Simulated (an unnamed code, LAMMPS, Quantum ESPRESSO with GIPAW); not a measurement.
# Si8Li6O19: from melt to NMR spectrum, part 2 of 3

LAMMPS, the unnamed code and Quantum ESPRESSO with GIPAW; PBE.

So far: Making the glass; Relaxation by DFT.

### Step 3. Electric field gradients

Nuclei with spin above ½ feel the field gradient, which sets the width and offset of their lines. It is a ground-state property, so one SCF run gives it.

This step: DFT, PBE, plane waves, PAW, scalar-relativistic, field gradients; PAW set soft_1, on the relaxed atoms.

File input.yaml:

```yaml
crystal:
  lattice:
    - [7.08324795, -0.01907519, -0.65624175]
    - [-0.01907519, 7.22347907, -0.63551611]
    - [-0.65624175, -0.63551611, 8.21004455]
  atoms:
    - { symbol: Si, position: [0.44401352, 0.65293217, 0.43579033] }
    - { symbol: Si, position: [0.03364175, 0.17693556, 0.515174] }
[... 25 atom lines left out ...]
    - { symbol: O, position: [0.54040099, 0.08867806, 0.78696793] }
    - { symbol: O, position: [0.64349225, 0.15063696, 0.19264887] }
    - { symbol: O, position: [0.82063414, 0.43976151, 0.11890347] }
    - { symbol: O, position: [0.84946148, 0.26351886, 0.59856215] }
    - { symbol: O, position: [0.47359374, 0.45046529, 0.90288704] }
    - { symbol: O, position: [0.348345, 0.53935867, 0.25904366] }
  symmetry: { detect: false }
kpoints:
  mp_grid: { grid: [2, 2, 2] }
scf:
  occupations: { method: fixed }
hamiltonian:
  xc: pbe
  pseudopotentials: { kind: paw, frozen_core: stored, paw: { folder: soft_1 } }
output:
  forces: true
  stress: true
  efg: { quadrupole_moments_barn: { Li: -0.0401, O: -0.02558 } }
  write_density: true
  write_potential: true
  elf: true
  volumetric_format: npy
```

Run with:

```console
> dft run input.yaml --threads 4 --pin off --max-ram 14336MiB --backend cpu --events-out ev --progress --plain --runs-dir out
```

Log:

```text
[... set-up, SCF cycles and energies left out ...]
--- PAW observables at the nuclei: V_zz in 10²¹ V/m², potentials from the cell's mean, atoms counted from 1 ---
  atom   1  Si V_zz =    -4.001192   η = 0.6581   by run symmetry: not_imposed
            electrostatic potential = -1354.912911 V   contact ρ = none
  atom   2  Si V_zz =    -1.827303   η = 0.2962   by run symmetry: not_imposed
            electrostatic potential = -1353.088235 V   contact ρ = none
  atom   3  Si V_zz =    -3.187727   η = 0.2186   by run symmetry: not_imposed
            electrostatic potential = -1353.957838 V   contact ρ = none
  atom   4  Si V_zz =    -1.616480   η = 0.9030   by run symmetry: not_imposed
            electrostatic potential = -1353.427961 V   contact ρ = none
  atom   5  Si V_zz =    -4.056359   η = 0.3330   by run symmetry: not_imposed
            electrostatic potential = -1354.239279 V   contact ρ = none
  atom   6  Si V_zz =    -3.613030   η = 0.3277   by run symmetry: not_imposed
            electrostatic potential = -1353.976251 V   contact ρ = none
  atom   7  Si V_zz =    -2.300335   η = 0.3995   by run symmetry: not_imposed
            electrostatic potential = -1353.321074 V   contact ρ = none
  atom   8  Si V_zz =    -2.629424   η = 0.5469   by run symmetry: not_imposed
            electrostatic potential = -1354.045468 V   contact ρ = none
  atom   9  Li V_zz =    -0.360636   η = 0.2188   by run symmetry: not_imposed   C_q = +0.3497 MHz
            electrostatic potential = -167.426015 V   contact ρ = none
  atom  10  Li V_zz =    +0.324165   η = 0.9878   by run symmetry: not_imposed   C_q = -0.3143 MHz
            electrostatic potential = -167.303466 V   contact ρ = none
  atom  11  Li V_zz =    +0.166516   η = 0.2203   by run symmetry: not_imposed   C_q = -0.1615 MHz
            electrostatic potential = -168.093966 V   contact ρ = none
  atom  12  Li V_zz =    -0.417340   η = 0.7421   by run symmetry: not_imposed   C_q = +0.4047 MHz
            electrostatic potential = -167.305850 V   contact ρ = none
  atom  13  Li V_zz =    +0.385289   η = 0.9770   by run symmetry: not_imposed   C_q = -0.3736 MHz
            electrostatic potential = -167.127331 V   contact ρ = none
  atom  14  Li V_zz =    +0.237638   η = 0.9022   by run symmetry: not_imposed   C_q = -0.2304 MHz
            electrostatic potential = -166.394991 V   contact ρ = none
  atom  15  O  V_zz =   +10.263509   η = 0.0670   by run symmetry: not_imposed   C_q = -6.3482 MHz
            electrostatic potential = -618.004867 V   contact ρ = none
  atom  16  O  V_zz =   +10.191659   η = 0.1735   by run symmetry: not_imposed   C_q = -6.3038 MHz
            electrostatic potential = -618.385503 V   contact ρ = none
  atom  17  O  V_zz =    +9.413841   η = 0.2423   by run symmetry: not_imposed   C_q = -5.8227 MHz
            electrostatic potential = -618.019839 V   contact ρ = none
  atom  18  O  V_zz =    +8.924058   η = 0.5839   by run symmetry: not_imposed   C_q = -5.5197 MHz
            electrostatic potential = -617.488505 V   contact ρ = none
  atom  19  O  V_zz =    +9.262314   η = 0.4511   by run symmetry: not_imposed   C_q = -5.7289 MHz
            electrostatic potential = -618.178732 V   contact ρ = none
  atom  20  O  V_zz =    +8.763171   η = 0.3068   by run symmetry: not_imposed   C_q = -5.4202 MHz
            electrostatic potential = -618.479030 V   contact ρ = none
  atom  21  O  V_zz =    +8.381995   η = 0.5099   by run symmetry: not_imposed   C_q = -5.1844 MHz
            electrostatic potential = -618.154648 V   contact ρ = none
  atom  22  O  V_zz =    +9.570242   η = 0.3525   by run symmetry: not_imposed   C_q = -5.9194 MHz
            electrostatic potential = -618.009544 V   contact ρ = none
  atom  23  O  V_zz =    +5.463766   η = 0.1451   by run symmetry: not_imposed   C_q = -3.3795 MHz
            electrostatic potential = -619.733291 V   contact ρ = none
  atom  24  O  V_zz =   +10.634773   η = 0.1675   by run symmetry: not_imposed   C_q = -6.5778 MHz
            electrostatic potential = -617.842104 V   contact ρ = none
  atom  25  O  V_zz =    +9.772298   η = 0.3046   by run symmetry: not_imposed   C_q = -6.0444 MHz
            electrostatic potential = -617.656055 V   contact ρ = none
  atom  26  O  V_zz =    +4.834820   η = 0.1662   by run symmetry: not_imposed   C_q = -2.9904 MHz
            electrostatic potential = -619.485082 V   contact ρ = none
  atom  27  O  V_zz =    +4.719577   η = 0.3256   by run symmetry: not_imposed   C_q = -2.9192 MHz
            electrostatic potential = -619.882087 V   contact ρ = none
  atom  28  O  V_zz =    +5.234261   η = 0.3749   by run symmetry: not_imposed   C_q = -3.2375 MHz
            electrostatic potential = -619.732066 V   contact ρ = none
  atom  29  O  V_zz =    +5.316173   η = 0.2478   by run symmetry: not_imposed   C_q = -3.2882 MHz
            electrostatic potential = -619.523724 V   contact ρ = none
  atom  30  O  V_zz =    +9.289498   η = 0.3634   by run symmetry: not_imposed   C_q = -5.7458 MHz
            electrostatic potential = -618.129483 V   contact ρ = none
  atom  31  O  V_zz =    +8.417011   η = 0.7480   by run symmetry: not_imposed   C_q = -5.2061 MHz
            electrostatic potential = -617.623706 V   contact ρ = none
  atom  32  O  V_zz =    +9.218262   η = 0.3549   by run symmetry: not_imposed   C_q = -5.7017 MHz
            electrostatic potential = -617.954936 V   contact ρ = none
  atom  33  O  V_zz =    +5.148274   η = 0.1648   by run symmetry: not_imposed   C_q = -3.1843 MHz
            electrostatic potential = -620.266512 V   contact ρ = none
--- Band table (eV; the first three rows and the last of 8) ---
[...]
```

The job ended after 8.2 s (4 threads of Intel Xeon Platinum 8375C at 2.90GHz (Ice Lake), shared host; peak memory 1.3 GiB).

The largest coupling is 6.6 MHz, on O24 (bridging Si-O-Si).

Valence density in the bc plane at fractional x = 0.810, with atoms of Si and Li and O within 0.2 Å of it. It is the smooth field of the valence electrons, not physical close to the nuclei.

Ten steps, logarithmic in the rise over the least value, from '_' (0.0 e/Å³) to '@' (7.5 e/Å³), each cell a mean:
```
--====::..__....::--------::..________::
::::::..________..--++**++--..________..
......__________::++##%%%%++::__________
______________..--**@@@@%%++::__________
______________..--**%%%%##==..__________
________....::::--++****==::..__________
______..--======----====--::____________
____..--**####++==::::----::..__________
____::++%%@@%%**==::--====--::..________
__..::++##%%##++------======::..________
__..::--++++==--::::--====--::..____....
..__..::::::::......::----::............
______......________....................
______......________________--++==..____
____....::....____________..##@@##..____
__..::::--::::........____..##%%**..____
__..--------::--------::....----..______
..::------::--++****++--............____
..::----::--==##@@@@##==::..::::::..____
..----------++##@@@@##==::::::::::..__..
--======----==**####**--::::::::::..__..
--++==--::..::--======--::::::....__..::
```
Columns run along b (7.3 Å), rows up along c (8.3 Å). Atoms in or near the plane, at fractional coordinates: Si at (0.49, 0.63), Li at (0.76, 0.31), O at (0.56, 0.83), O at (0.44, 0.12).

Electrostatic potential energy in the bc plane at fractional x = 0.810, with atoms of Si and Li and O within 0.2 Å of it. With pseudopotentials it is smooth inside the atoms' cores, unlike the true potential.

Values in eV, 12 rows by 16 columns, each cell a mean:
```
  6   6   8   8   8   8   6   2  -6  -7   2   7   8   8   7   6
  8   9   9   9   9   8   7  -1 -26 -31  -9   8   9   8   7   8
  8   8   9   9   9   8   6  -6 -27 -24  -1   8   8   8   8   8
  7   7   8   7   3   2  -9 -24 -27 -17   1   6   8   8   8   7
  6   6   5 -18 -32 -22 -24 -23 -23 -20   1   6   8   8   7   6
  6   6   5  -9 -15  -4  -5 -14 -11  -1   4   7   8   8   8   7
  7   7   7   7   7   7   6   6   6   7   7   6   5   6   7   8
  8   7   7   7   7   7   7   8   8   7   3  -9 -19  -7   4   7
  8   7   3  -5  -8  -1   5   8   8   6   1 -16 -23  -7   5   7
  7   2 -18 -25 -28 -18  -8 -11   0   7   5   4   4   6   8   8
  6   0 -19 -27 -25 -14 -32 -33 -18   2   5   7   8   9   9   8
  5   2   1  -1   2   4  -7 -11  -8  -8   0   6   8   9   8   7
```
Columns run along b (7.3 Å; values clipped at the 3rd and 97th percentile), rows up along c (8.3 Å). Atoms in or near the plane, at fractional coordinates: Si at (0.49, 0.63), Li at (0.76, 0.31), O at (0.56, 0.83), O at (0.44, 0.12).

### Step 4. Ground state in pw.x

gipaw.x reads the ground state of pw.x, so the SCF is repeated there with files that carry the core reconstruction and a tight threshold.

A patched development version of Quantum ESPRESSO. The PAW files were made with ld1.x from the pslibrary 1.0.0 recipes, with GIPAW reconstruction switched on.

File scf.in:

```
&control
  calculation = 'scf'
  prefix = 'x'
  outdir = './tmp/'
  pseudo_dir = './'
/
&system
  ibrav = 0
  nat = 33
  ntyp = 3
  ecutwfc = 50
  ecutrho = 330
  nbnd = 82
  nosym = .true.
/
&electrons
  conv_thr = 1.0d-09
  mixing_beta = 0.7
  electron_maxstep = 100
/
ATOMIC_SPECIES
  Si 28.085 Si.pbe-n-kjpaw_psl.1.0.0-gipaw.UPF
  Li 6.940 Li.pbe-sl-kjpaw_psl.1.0.0-gipaw.UPF
  O 15.999 O.pbe-n-kjpaw_psl.1.0.0-gipaw.UPF
CELL_PARAMETERS angstrom
  7.08324795 -0.01907519 -0.65624175
  -0.01907519 7.22347907 -0.63551611
  -0.65624175 -0.63551611 8.21004455
ATOMIC_POSITIONS crystal
  Si 0.44401352 0.65293217 0.43579033
  Si 0.03364175 0.17693556 0.51517400
  Si 0.68795432 0.55065644 0.98236300
  Si 0.78885673 0.48670927 0.63055015
  Si 0.13384032 1.01064274 0.97900237
  Si 0.38185550 0.23837057 0.81608460
  Si 0.08794958 0.78824955 0.60356684
  Si 0.84574654 0.23025891 0.17161667
  Li 0.65518604 0.96336808 0.96147489
  Li 0.30360962 0.64574060 0.07146468
  Li 0.50890358 0.93076887 0.22019499
  Li 0.41863175 0.30050149 0.18916352
  Li 0.64078351 0.03979262 0.59391868
  Li 0.78716346 0.75764355 0.31107957
  O 0.08420896 0.87973144 0.79392895
  O 0.29198244 0.72184581 0.56540104
  O 0.80993316 0.55513267 0.83008162
  O 0.00223617 -0.05402997 0.48538833
  O 0.92465895 0.08502806 0.02180351
  O 0.57404471 0.49767513 0.53517567
  O 0.25153911 0.20135538 0.95761449
  O 0.01947706 0.24357393 0.33528077
  O 0.57909897 0.83071163 0.42745713
  O 0.23100574 0.24883244 0.63971284
  O 0.93203174 0.61262050 0.55183193
  O 0.65743007 0.75504091 0.07813314
  O 0.25500309 0.90214531 0.11013119
  O 0.54040099 0.08867806 0.78696793
  O 0.64349225 0.15063696 0.19264887
  O 0.82063414 0.43976151 0.11890347
  O 0.84946148 0.26351886 0.59856215
  O 0.47359374 0.45046529 0.90288704
  O 0.34834500 0.53935867 0.25904366
K_POINTS automatic
  2 2 2 1 1 1
```

Run with:

```console
> mpirun -np 4 pw.x -nk 2 -in scf.in > scf.out
```

Log:

```text
bravais-lattice index     =            0
     lattice parameter (alat)  =      13.4428  a.u.
     unit-cell volume          =    2794.3647 (a.u.)^3
     number of atoms/cell      =           33
     number of atomic types    =            3
     number of electrons       =       164.00
     number of Kohn-Sham states=           82
     kinetic-energy cutoff     =      50.0000  Ry
     charge density cutoff     =     330.0000  Ry
     scf convergence threshold =      1.0E-09
     mixing beta               =       0.7000
     number of iterations used =            8  plain     mixing
     Exchange-correlation= SLA-PW-PBX-PBC
                           (   1   4   3   4   0   0   0)
[...]
Si                4.00    28.08500     Si( 1.00)
     Li                3.00     6.94000     Li( 1.00)
     O                 6.00    15.99900     O ( 1.00)

     No symmetry found
[...]
number of k points=     4
[...]
Dense  grid:   282869 G-vectors     FFT dimensions: (  80,  80,  96)

     Smooth grid:   133463 G-vectors     FFT dimensions: (  64,  64,  72)

     Check: negative core charge=   -0.000003

     Initial potential from superposition of free atoms

     starting charge     163.9679, renormalised to     164.0000
     Starting wfcs are  138 randomized atomic wfcs

     Self-consistent Calculation

     iteration #  1     ecut=    50.00 Ry     beta= 0.70
     Davidson diagonalization with overlap
     ethr =  1.00E-02,  avg # of iterations =  2.0

     total energy              =   -1252.67047562 Ry
     estimated scf accuracy    <       9.89146556 Ry

     iteration #  2     ecut=    50.00 Ry     beta= 0.70
     Davidson diagonalization with overlap
     ethr =  6.03E-03,  avg # of iterations =  6.5

     total energy              =   -1257.99112708 Ry
     estimated scf accuracy    <       5.62841602 Ry

     iteration #  3     ecut=    50.00 Ry     beta= 0.70
     Davidson diagonalization with overlap
     ethr =  3.43E-03,  avg # of iterations =  2.5

     total energy              =   -1258.07179809 Ry
     estimated scf accuracy    <       1.32711068 Ry

     iteration #  4     ecut=    50.00 Ry     beta= 0.70
     Davidson diagonalization with overlap
     ethr =  8.09E-04,  avg # of iterations =  6.2

     total energy              =   -1259.09524507 Ry
     estimated scf accuracy    <       0.65822113 Ry

     iteration #  5     ecut=    50.00 Ry     beta= 0.70
     Davidson diagonalization with overlap
     ethr =  4.01E-04,  avg # of iterations =  4.0

     total energy              =   -1259.17579175 Ry
     estimated scf accuracy    <       0.09438022 Ry

     iteration #  6     ecut=    50.00 Ry     beta= 0.70
     Davidson diagonalization with overlap
     ethr =  5.75E-05,  avg # of iterations = 13.0

     total energy              =   -1259.35254325 Ry
     estimated scf accuracy    <       1.31224854 Ry

[...]
c_bands:  1 eigenvalues not converged
[...]
total energy              =   -1259.24449829 Ry
[...]
iteration # 24     ecut=    50.00 Ry     beta= 0.70
     Davidson diagonalization with overlap
     ethr =  7.65E-12,  avg # of iterations =  5.5

     total energy              =   -1259.24449829 Ry
     estimated scf accuracy    <          1.9E-09 Ry

     iteration # 25     ecut=    50.00 Ry     beta= 0.70
     Davidson diagonalization with overlap
     ethr =  1.19E-12,  avg # of iterations =  9.2

     total energy              =   -1259.24449830 Ry
     estimated scf accuracy    <          1.2E-09 Ry

     iteration # 26     ecut=    50.00 Ry     beta= 0.70
     Davidson diagonalization with overlap
     ethr =  7.06E-13,  avg # of iterations =  5.2

     End of self-consistent calculation
     [one-electron energies left out]

!    total energy              =   -1259.24449830 Ry
     total all-electron energy =     -7594.102334 Ry
     estimated scf accuracy    <          1.8E-10 Ry

     The total energy is the sum of the following terms:
     one-electron contribution =    -419.73760531 Ry
     hartree contribution      =     287.64229272 Ry
     xc contribution           =    -216.52993140 Ry
     ewald contribution        =    -444.67628482 Ry
     one-center paw contrib.   =    -465.94296949 Ry

     convergence has been achieved in  26 iterations
[...]
JOB DONE.
```

(Part 2 of 3 ends here.)

[Banner, clock, file and message-heading lines were taken out of the pw.x and gipaw.x logs.]

[Logs are printed without paths, hosts, clocks, repeated set-up lines and the standing remarks that a program may print on its own settings, such as how far it seeks lower states.]

[Hosts, paths, dates, database ids (printed as entryN), source tags and the programs' standing remarks are cut or masked in the printed files.]

[Where a shifted k mesh is named, it is that of the shielding runs; field gradients and relaxations by the unnamed code can have run on the unshifted mesh.]

[This study's Quantum ESPRESSO runs used a patched development version (8.0dev).]
